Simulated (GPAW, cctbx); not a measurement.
# Bonding in NbAl6Te as X-rays see it

Aim: compute the bonding part of the density of NbAl6Te, find which reflections carry it, and see how it biases an ordinary refinement.

The start was made by putting kin elements into a known structure type; the compound need not exist, or be stable, in this form. All numbers below are calculated.

**1. Find the equilibrium geometry**

The density hangs on the geometry, so cell and atoms are relaxed first, with the symmetry held. The cutoff is set higher than for the density because stress converges slowly with plane waves.

Settings: GPAW 26.7.0, PBE, 570 eV, 5×5×2 k-points (along the axes of the calculation cell), Fermi–Dirac width 0.1 eV, BFGS to 0.03 eV/Å.

```text
cell
1.0
     3.964000000    0.000000000    0.000000000
     0.000000000    3.964000000    0.000000000
     0.000000000    0.000000000    9.008000000
Te Nb Al
1 1 6
Direct
0.000000000 0.000000000 0.000000000
0.500000000 0.500000000 0.500000000
0.000000000 0.500000000 0.748700000
0.500000000 0.000000000 0.251300000
0.500000000 0.000000000 0.748700000
0.000000000 0.500000000 0.251300000
0.000000000 0.000000000 0.500000000
0.500000000 0.500000000 0.000000000
```

```console
$ OMP_NUM_THREADS=1 mpirun -n 4 gpaw python run.py > gpaw.log
```

```text
BFGS:    0      -35.330126        1.099737
BFGS:    1      -35.399135        1.009119
BFGS:    2      -35.768354        0.181765
BFGS:    3      -35.781370        0.186530
...
BFGS:   10      -35.794914        0.077677
BFGS:   11      -35.795918        0.050248
BFGS:   12      -35.796809        0.026686
cell  4.0326 4.0326 8.8818  90.00 90.00 90.00
volume 144.431 A^3, largest force 0.027 eV/A, largest stress 0.11 GPa
```

After 12 steps the volume has changed by +2.0 % and the energy by -0.467 eV; the largest stress left is 0.11 GPa. It took 1.9 min on 4 cores of Arm Neoverse V1 (shared host), peak memory 1.1 GiB.

Relaxed structure: P4/mmm (no. 123), a = 4.0326 Å, b = 4.0326 Å, c = 8.8818 Å, α = 90.00°, β = 90.00°, γ = 90.00°.

| atom | mult. | x | y | z |
| --- | --- | --- | --- | --- |
| Te1 | 1 | 0 | 0 | 0 |
| Nb1 | 1 | 1/2 | 1/2 | 1/2 |
| Al1 | 4 | 0 | 1/2 | 0.7274 |
| Al2 | 1 | 0 | 0 | 1/2 |
| Al3 | 1 | 1/2 | 1/2 | 0 |

**2. The all-electron density**

X-rays see the whole electron density, so the PAW density is rebuilt with its core regions. Subtracting spherical free atoms from the same code cancels the cores and leaves the deformation density Δρ, the part due to bonding.

Settings: PBE, 450 eV, 6×6×3 k-points (along the axes of the calculation cell), Fermi–Dirac width 0.1 eV; primitive cell of 8 atoms.

```console
$ OMP_NUM_THREADS=1 mpirun -n 4 gpaw python run.py > gpaw.log
```

```text
|iter:   1|       0s |  -37.539400 | +0.08 |       |
|iter:   2|       1s |  -36.933000 | -1.78 | -0.92 |
|iter:   3|       2s |  -41.029241 | +0.10 | -0.97 |
...
|iter:   9|       6s |  -35.737326c| -5.83 | -3.49 |
|iter:  10|       6s |  -35.737327c| -6.88 | -3.85 |
|iter:  11|       7s |  -35.737325c| -7.67c| -4.53c|
```

```text
grid (40, 40, 90)  electrons 171.000  moved by bonding 1.405 e
deformation density beyond 0.5 A of the nuclei: max 0.054, min -0.176 e/A^3
atom        x       y       z   Voronoi charge  moment
Te1    0.0000  0.0000  0.0000      0.104       0.00
Nb2    0.5000  0.5000  0.5000      0.169       0.00
Al3    0.0000  0.5000  0.7274     -0.047       0.00
Al4    0.5000  0.0000  0.2726     -0.047       0.00
Al5    0.5000  0.0000  0.7274     -0.047       0.00
Al6    0.0000  0.5000  0.2726     -0.047       0.00
Al7    0.0000  0.0000  0.5000     -0.074       0.00
Al8    0.5000  0.5000  0.0000     -0.012       0.00
mean inner potential of superposed free atoms 18.810 V
total magnetic moment 0.000 muB
```

Deformation density in a plane through the shortest contact of the Te atom at the origin, in 0.01 e/Å³ (clipped at ±99); x from -1.6 to 4.5 Å, y from 2.4 down to -2.4 Å:

```text
  1   1  -2  -3  -2  -3  -2   1   1  -2  -3   0  -3  -2   1   1
 -1  -1  -1  -1  -1  -2  -1  -1  -1  -2  -2  -1  -2  -2  -1  -1
 -1  -1   0   1   2   1   0  -1  -1  -1   1   2   1  -1  -1  -1
 -1  -1  -1   1   2   1  -1  -1  -1  -1   1   2   1   0  -1  -1
  0  -1  -2  -2  -1  -2  -2  -1   0  -1  -2  -2  -2  -1   0  -1
  1   1  -2  -3   .  -3  -2   1   1  -2  -3   .  -3  -2   1   1
  2   2  -1   .   .   .  -1   2   2  -1   .   .   .  -2   2   2
  1   1  -2  -3   .  -3  -2   1   1  -2  -3   .  -3  -2   1   1
  0  -1  -2  -2  -1  -2  -2  -1   0  -1  -2  -2  -2  -1   0  -1
 -1  -1  -1   1   2   1  -1  -1  -1  -1   1   2   1   0  -1  -1
 -1  -1   0   1   2   1   0  -1  -1  -1   1   2   1  -1  -1  -1
 -1  -1  -1  -1  -1  -2  -1  -1  -1  -2  -2  -1  -2  -2  -1  -1
  1   1  -2  -3  -2  -3  -2   1   1  -2  -3   0  -3  -2   1   1
```

Atoms in or within 0.15 Å of the plane: Te (0.0, 0.0), Al (2.9, 0.0) Å. Dots mark points within about 0.45 Å of a nucleus; large values next to them are atomic features.

Al gains most (-0.05 e) and Nb loses most (+0.17 e), in averages over each element's sites, which isn't the order of electronegativity: valence and coordination count too, and Voronoi cells cut space at the midplane whatever the atoms' sizes. Such charges fall far short of formal ones, since overlapping free atoms already put density on their neighbours. Along the shortest contact from the Te atom at the map's origin, Te–Al at 2.85 Å, Δρ is +0.03 e/Å³ at the midpoint: little piles up between the atoms. At the midpoints of other shortest contacts it is +0.03 (Nb–Al, 2.85 Å) e/Å³. Point values carry grid noise of about 0.01 e/Å³. The run needed 11 iterations, 13 s.

**3. From the density to structure factors**

The Fourier components of Δρ, added to those of the free atoms, give the static X-ray structure factors; the Mott–Bethe relation turns them into the Fourier components V of the potential that fast electrons feel.

```text
static structure factors of the conventional cell: F in electrons, V (Mott-Bethe) in volts
   h  k  l      d  |F| table  |F| free   |F| DFT   change   |V| free  |V| DFT  change %
   0  0  1  8.8818     3.931     3.958     3.752   -0.206     0.762    0.245    -67.8
   0  0  2  4.4409    64.209    64.156    64.017   -0.139     3.079    3.166      2.8
   1  0  0  4.0326    10.287    10.335    10.259   -0.076     0.343    0.383     11.4
   1  0  1  3.6719    60.705    60.662    60.514   -0.148     2.712    2.775      2.3
   1  0  2  2.9854     9.733     9.775     9.998    0.223     0.347    0.283    -18.2
   0  0  3  2.9606    25.703    25.776    26.161    0.386     1.857    1.750     -5.8
   1  1  0  2.8515    57.588    57.571    57.452   -0.119     2.433    2.464      1.3
   1  1  1  2.7150    14.840    14.893    15.108    0.214     0.808    0.758     -6.2
   1  1  2  2.3994   125.744   125.771   125.107   -0.664     7.884    8.006      1.5
   1  0  3  2.3865    54.844    54.838    54.644   -0.195     2.198    2.233      1.6
   0  0  4  2.2205   118.427   118.416   117.630   -0.786     6.954    7.077      1.8
   1  1  3  2.0538     5.248     5.189     4.991   -0.197     0.705    0.731      3.7
   2  0  0  2.0163   119.756   119.702   118.872   -0.830     6.618    6.725      1.6
   2  0  1  1.9663     4.002     4.050     4.195    0.145     0.049    0.066     36.4
```

The largest X-ray change is -0.83 e on 200, 0.7 % of |F|. For electrons V goes as (Z − F)/g², so a change of F counts against Z − F, which is small at low angle and wherever the atoms' terms cancel: |V| of 001 moves by -67.8 % (0.76 to 0.24 V) against -5.2 % in |F|. These compare absolute values; so weak a component may also change sign. The last three rows still change by up to 0.83 e; the table stops while the angles are still low. The tabulated Hartree–Fock atoms differ from the free DFT atoms by up to 0.07 e, so the choice of reference atom matters too.

**4. How cheap can the run be?**

Cutoff and k-mesh: one is changed at a time, to find what the result needs.

```csv
run,ΔF 004 (e),ΔF 112 (e),ΔF 003 (e),q(Al) (e),moved (e),time
450 eV 6×6×3,-0.786,-0.664,+0.386,-0.046,1.405,13 s
250 eV 6×6×3,-0.790,-0.667,+0.389,-0.048,1.411,8.2 s
350 eV 6×6×3,-0.786,-0.665,+0.386,-0.044,1.408,12 s
750 eV 6×6×3,-0.786,-0.665,+0.386,-0.045,1.407,28 s
450 eV 2×2×1,-0.981,-0.585,+0.357,-0.034,1.538,7.5 s
450 eV 3×3×2,-0.860,-0.667,+0.373,-0.043,1.392,8.2 s
```

Within 0.02 e of the base on all three: 250 eV 6×6×3, 350 eV 6×6×3 and 750 eV 6×6×3. The largest error, 0.195 e, comes with 450 eV 2×2×1. Times are from shared hosts.

**5. What a spherical-atom refinement makes of it**

Routine crystallography fits spherical atoms. To see the bias, intensities are simulated from tabulated atoms plus the DFT change ΔF, so that bonding alone can misfit (6606 reflections of the full sphere, merged to the counts below, to 0.45 Å, 1.5 % proportional noise plus counting noise, assumed isotropic U as listed, Δρ smeared by the mean U) and refined with cctbx over different ranges.

| range | data | R1 | GooF | U Te1 (true 0.0073) | U Nb1 (true 0.008) | U Al1 (true 0.0118) | U Al2 (true 0.0118) | largest shift (Å) | Δρ max, min (e/Å³) |
| --- | --- | --- | --- | --- | --- | --- | --- | --- | --- |
| all data | 557 | 0.0050 | 0.99 | 0.0073 | 0.0080 | 0.0118 | 0.0117 | 0.0001 | 0.21, -0.38 |
| low resolution, d > 0.84 | 106 | 0.0053 | 1.27 | 0.0073 | 0.0080 | 0.0118 | 0.0121 | 0.0001 | 0.09, -0.21 |
| high order, d < 0.75 | 415 | 0.0049 | 0.89 | 0.0073 | 0.0080 | 0.0118 | 0.0117 | 0.0003 | 0.16, -0.17 |
| occupancies free, d > 0.7 | 170 | 0.0050 | 1.20 | 0.0073 | 0.0080 | 0.0118 | 0.0113 | 0.0004 | 0.14, -0.25 |

With all data GooF is 0.99, so at this noise the bonding hardly shows; the top residual peak, near noise level, lies 1.59 Å from Nb and 1.76 Å from Al. No U is off by more than 3 s.u. at low resolution. With Te1 held at 1 and the scale free, the other occupancies refine to Nb1 0.998(0.001), Al1 0.997(0.003), Al2 0.987(0.005) and Al3 0.993(0.005), within three s.u. of full.

**6. Answer**

Bonding moves 1.41 e in the primitive cell of NbAl6Te and changes the structure factors of the conventional cell in the table above by at most 0.83 e (200, 0.7 %), and among reflections above 2 % of the strongest by up to 5.2 % (001). The shortest bond, Te–Al, has Δρ = +0.03 e/Å³ at its midpoint. Within 0.02 e of the base on all three: 250 eV 6×6×3, 350 eV 6×6×3 and 750 eV 6×6×3. The largest error, 0.195 e, comes with 450 eV 2×2×1. With all data GooF is 0.99, so at this noise the bonding hardly shows. Limits: static density, frozen cores, no spin–orbit coupling.

[Outputs are excerpts: Python notices, other lines and further rows are left out; steps that failed or that the build refused (PBEsol, TPSS) are not shown.]

[Logs are printed without paths, hosts, clocks, repeated set-up lines and the standing remarks that a program may print on its own settings, such as how far it seeks lower states.]
